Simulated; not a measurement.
Computed results, one entry a study.

```
! title: CsHfI3 (built on the sites of a database entry of CsSnBr3): phonons and vibrational spectra
! method: DFT PBE, scalar-relativistic, plane waves, norm-conserving pseudopotentials
! program: unnamed code
! settings of one run: cutoff 1143 eV, 6×6×6 k-mesh, 2×2×2 q-mesh, Methfessel-Paxton occupations, smearing width 0.2 eV
! cost: 5 runs, 21 min in all on 8 threads of Arm Neoverse V1, shared host (the runs of this entry)
! notes: The structure was built from a prototype and need not be the compound’s stable phase. The program’s warnings: eigensolver not converged. With no gap, or one that is small against the smearing, the frequencies hang on the k mesh and the smearing, most of all near Kohn anomalies. Spin-orbit coupling is left out, which can matter for the heavy elements here. A phonon run warned that its eigensolver left some bands unconverged in a pass. The starting cell was built on a prototype and not taken from a measurement, so the phase need not exist. These are harmonic frequencies at zero temperature: [rest of the remark cut]
! space group after relaxation (within 0.01 Å): Pm-3m
! volume per atom: 39.9 Å³
! electronic character: no gap on this mesh
! highest optical mode at the zone centre (no LO-TO term): 142 cm⁻¹
! lowest optical zone-centre mode: 31.4 cm⁻¹
! lowest mode on the q mesh (acoustic modes at Γ apart): 17.2 cm⁻¹
! highest frequency on the path or at a solved wavevector: 142 cm⁻¹
! zero-point energy per atom: 11.2 meV
! heat capacity at 300 K: 24.7 J/(mol atoms K)
! vibrational entropy at 300 K: 60.2 J/(mol atoms K)
! Debye temperature (second moment): 133 K
! imaginary modes on the 2×2×2 q mesh: none
CELL_PARAMETERS angstrom
5.84489 0.00000 0.00000
0.00000 5.84489 0.00000
0.00000 0.00000 5.84489
ATOMIC_POSITIONS crystal
Cs 0.00000 0.00000 0.00000
Hf 0.50000 0.50000 0.50000
I 0.50000 0.00000 0.50000
I 0.50000 0.50000 0.00000
I 0.00000 0.50000 0.50000
```

[Logs are printed without paths, hosts, clocks, repeated set-up lines and the standing remarks that a program may print on its own settings, such as how far it seeks lower states.]

[Hosts, paths, dates, database ids (printed as entryN), source tags and the programs' standing remarks are cut or masked in the printed files.]
